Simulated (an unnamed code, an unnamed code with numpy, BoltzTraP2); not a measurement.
# Strain and the band edges of LiCuI2 (invented, CuAu-ordered zincblende type), part 2 of 2

Wanted: volume and shear deformation potentials of LiCuI2 (invented, CuAu-ordered zincblende type), with elastic constants from the same runs. The cell was relaxed beforehand at this level; its volume lies 11.6 % under that of the starting entry.

unnamed code; DFT PBEsol, scalar-relativistic, plane waves, PAW.

So far. Step 5 (Strained cell: uniform, -0.5 %): The pressure is 0.41 GPa.

### Step 8. Strained cell: along z, +0.5 %

A stretch along z gives the potentials and stresses for that axis.

The cell differs from the one that the last finished run ended in (a 4.276 → 4.297 Å, c 6.207 → 6.238 Å).

Contents of input.yaml:

```yaml
crystal:
  lattice:
    - [4.2971001835, 0.0, 0.0]
    - [0.0, 4.2971001835, 0.0]
    - [0.0, 0.0, 6.2380280422]
  atoms:
    - { symbol: Li, position: [0.0, 0.0, 0.0] }
    - { symbol: Cu, position: [0.5, 0.5, 0.5] }
    - { symbol: I, position: [0.0, 0.5, 0.2674876855] }
    - { symbol: I, position: [0.5, 0.0, 0.7325123145] }
kpoints:
  mp_grid: { grid: [6, 6, 4] }
hamiltonian:
  xc: pbesol
scf:
  occupations: { method: gaussian, width: 0.01 }
  n_extra_bands: 8
output:
  forces: true
  stress: true
  eigenvalues: true
  eigenstates:
    kpoints: [[0.0, 0.0, 0.0], [0.0, 0.5, 0.5], [0.5, 0.0, 0.5], [0.0, 0.0, 0.0]]
  write_potential: true
  volumetric_format: npy
relax:
  adjacent_minimum: "off"
  f_tol: 0.002
  max_steps: 30
```

Command:

```bash
$ dft run input.yaml --threads 2 --pin off --max-ram 5120MiB --backend cpu --events-out ev --progress --plain --runs-dir out
```

Numbers of over 12 decimals in the logs are rounded to 6 here.

Log:

```text
[...]
Crystal: 4 atoms, lattice volume = 115.186 Å³
Basis set: ecut = 420 eV, 2237 PW (Γ), exchange–correlation on 60×60×90 points (8 copies of the dense FFT grid, shifted against one another)
Bands: 36, of which v1, the nominal top of the filled ones, is band 28 counted from 1 (27 counted from 0)
Symmetry: 8 space group operations
[...]
k-point 29: bands = [... 24 lower, 4.4702, 4.4702, 4.6442, 4.8411, 10.5097, 10.5097, 10.9917, 12.0178, ... 4 higher]
--- Relaxed structure (3 steps of the walk, 3 accepted, 0 SCFs on fresh bases) ---
  F+E_penalty+E_count = -21658.93081321 eV   max|allowed force component| = 4.543e-5 eV/Å
  atoms:
    - { symbol: Li, position: [0, 0.0, 0] }
    - { symbol: Cu, position: [0.500000, 0.500000, 0.5] }
    - { symbol: I, position: [0, 0.500000, 0.267988] }
    - { symbol: I, position: [0.500000, 0.0, 0.732012] }
[key lines of the parts left out:]
SCF converged after 6 iterations
Free energy (F): -21658.930813 eV
Fermi energy:    6.863982 eV
P = ⅓ Tr σ = -0.1272 GPa (-1.272 kbar)
```

Run time: 10 s. Hardware: 2 threads of Intel Xeon Platinum 8559C (Emerald Rapids), shared host; peak memory 0.5 GiB; 19 s of CPU time.

From the run's Fermi level; bands 1 to 28 are filled. Levels at the listed points:

| k1 | k2 | k3 | band 26 (eV) | band 27 (eV) | band 28 (eV) | band 29 (eV) | band 30 (eV) | band 31 (eV) |
| --- | --- | --- | --- | --- | --- | --- | --- | --- |
| 0 | 0 | 0 | -1.096 | -1.035 | -1.035 | 1.035 | 1.937 | 3.12 |
| 0 | 0.5 | 0.5 | -1.91 | -1.405 | -1.368 | 1.53 | 3.249 | 4.556 |
| 0.5 | 0 | 0.5 | -1.91 | -1.405 | -1.368 | 1.53 | 3.249 | 4.556 |
| 0 | 0 | 0 | -1.096 | -1.035 | -1.035 | 1.035 | 1.937 | 3.12 |

### Step 9. Strained cell: along z, -0.5 %

The same strain reversed: the difference of the two runs gives the linear term.

The cell differs from the one that the last finished run ended in (c 6.238 → 6.176 Å).

input.yaml: that of step 8 with these lines changed.

```diff
@@ -4,3 +4,3 @@
     - [0.0, 4.2971001835, 0.0]
-    - [0.0, 0.0, 6.2380280422]
+    - [0.0, 0.0, 6.1759581115]
   atoms:
```

Log:

```text
[...]
Crystal: 4 atoms, lattice volume = 114.039 Å³
Basis set: ecut = 420 eV, 2213 PW (Γ), exchange–correlation on 60×60×90 points (8 copies of the dense FFT grid, shifted against one another)
Bands: 36, of which v1, the nominal top of the filled ones, is band 28 counted from 1 (27 counted from 0)
Symmetry: 8 space group operations
[...]
k-point 29: bands = [... 24 lower, 4.5518, 4.5518, 4.7303, 4.9343, 10.6606, 10.6606, 11.1682, 12.2098, ... 4 higher]
--- Relaxed structure (3 steps of the walk, 3 accepted, 0 SCFs on fresh bases) ---
  F+E_penalty+E_count = -21658.93080445 eV   max|allowed force component| = 2.020e-6 eV/Å
  atoms:
    - { symbol: Li, position: [0, 0.0, 0.0] }
    - { symbol: Cu, position: [0.5, 0.5, 0.5] }
    - { symbol: I, position: [0, 0.5, 0.267002] }
    - { symbol: I, position: [0.5, 0.0, 0.732998] }
[key lines of the parts left out:]
SCF converged after 6 iterations
Free energy (F): -21658.930804 eV
Fermi energy:    6.978685 eV
P = ⅓ Tr σ = 0.1296 GPa (1.296 kbar)
```

Wall time 10 s (2 threads); peak memory 0.49 GiB.

From the run's Fermi level; bands 1 to 28 are filled. Levels at the listed points:

| k1 | k2 | k3 | band 26 (eV) | band 27 (eV) | band 28 (eV) | band 29 (eV) | band 30 (eV) | band 31 (eV) |
| --- | --- | --- | --- | --- | --- | --- | --- | --- |
| 0 | 0 | 0 | -1.096 | -1.047 | -1.047 | 1.047 | 1.898 | 3.094 |
| 0 | 0.5 | 0.5 | -1.931 | -1.404 | -1.389 | 1.533 | 3.272 | 4.598 |
| 0.5 | 0 | 0.5 | -1.931 | -1.404 | -1.389 | 1.533 | 3.272 | 4.598 |
| 0 | 0 | 0 | -1.096 | -1.047 | -1.047 | 1.047 | 1.898 | 3.094 |

### Step 10. Deformation potentials

Levels of different cells share no zero. Differences between bands need none; single edges are taken against the potential at the nuclei and a deep semicore band.

This step: DFT PBEsol, scalar-relativistic, plane waves, PAW (unnamed code with numpy post-processing).

This step gave:

```
modulus for uniform scaling (Voigt)     : 26.6 GPa
conduction volume potential             : -4.876 eV, from the deepest semicore band
valence volume potential                : -2.471 eV, from the deepest semicore band
longitudinal constants                  : 45.8, 45.8, 33.2 GPa, along x, y and z of the run's Cartesian frame, ions relaxed
bulk modulus                            : 26.5 GPa
volume deformation potential of the gap : -2.405 eV, dE_gap/dlnV
```

Central differences at +-0.005; hydro per unit volume strain; mean over a degenerate set; potential at the nuclei: smooth potential under a Gaussian of 0.2 Å, mean over atoms; neither reference gives absolute potentials; axial rows are left out, since a level close to the edge can cross it under strain. Deformation, by row:

| strain | band | point | kx (Å⁻¹) | ky (Å⁻¹) | kz (Å⁻¹) | dE/d(strain), from the electrostatic potential at the nuclei (eV) | the same from the deepest semicore band (eV) | lowest branch less the mean (eV) | highest branch less the mean (eV) |
| --- | --- | --- | --- | --- | --- | --- | --- | --- | --- |
| hydro | conduction | Γ | 0 | 0 | 0 | -3.186 | -4.876 | - | - |
| hydro | conduction | R | 0 | -0.731 | -0.506 | -1.781 | -3.471 | - | - |
| hydro | valence | Γ | 0 | 0 | 0 | -0.781 | -2.471 | 0 | 0 |

One per cent more volume, by uniform scaling, moves the gap of 2.08 eV by -24 meV.

### Step 11. What came out

| Item | Value |
| --- | --- |
| modulus for uniform scaling (Voigt) | 26.6 GPa |
| conduction volume potential | -4.876 eV, from the deepest semicore band |
| valence volume potential | -2.471 eV, from the deepest semicore band |
| longitudinal constants | 45.8, 45.8, 33.2 GPa, along x, y and z of the run's Cartesian frame, ions relaxed |
| bulk modulus | 26.5 GPa |
| volume deformation potential of the gap | -2.405 eV, dE_gap/dlnV |

What this shows: The gap changes by -2.40 eV per unit of uniform volume strain; no pressure coefficient is given, since the simple scheme used here fails for monoclinic and triclinic cells, for very soft cells and where levels near the edge can cross. Uniform shrinking of the cell opens the gap. Differences between bands need no reference. Shifts of a single edge depend on the reference, and neither one used here is absolute. Spin–orbit coupling is left out, which can shift and split bands of the heavier elements. The structure was built on a prototype and is not known to exist; its stability against other structures was not tested.

[Launcher and loader lines and one remark on files are left out of these logs.]

[Logs are printed without paths, hosts, clocks, repeated set-up lines and the standing remarks that a program may print on its own settings, such as how far it seeks lower states.]

[Hosts, paths, dates, database ids (printed as entryN), source tags and the programs' standing remarks are cut or masked in the printed files.]
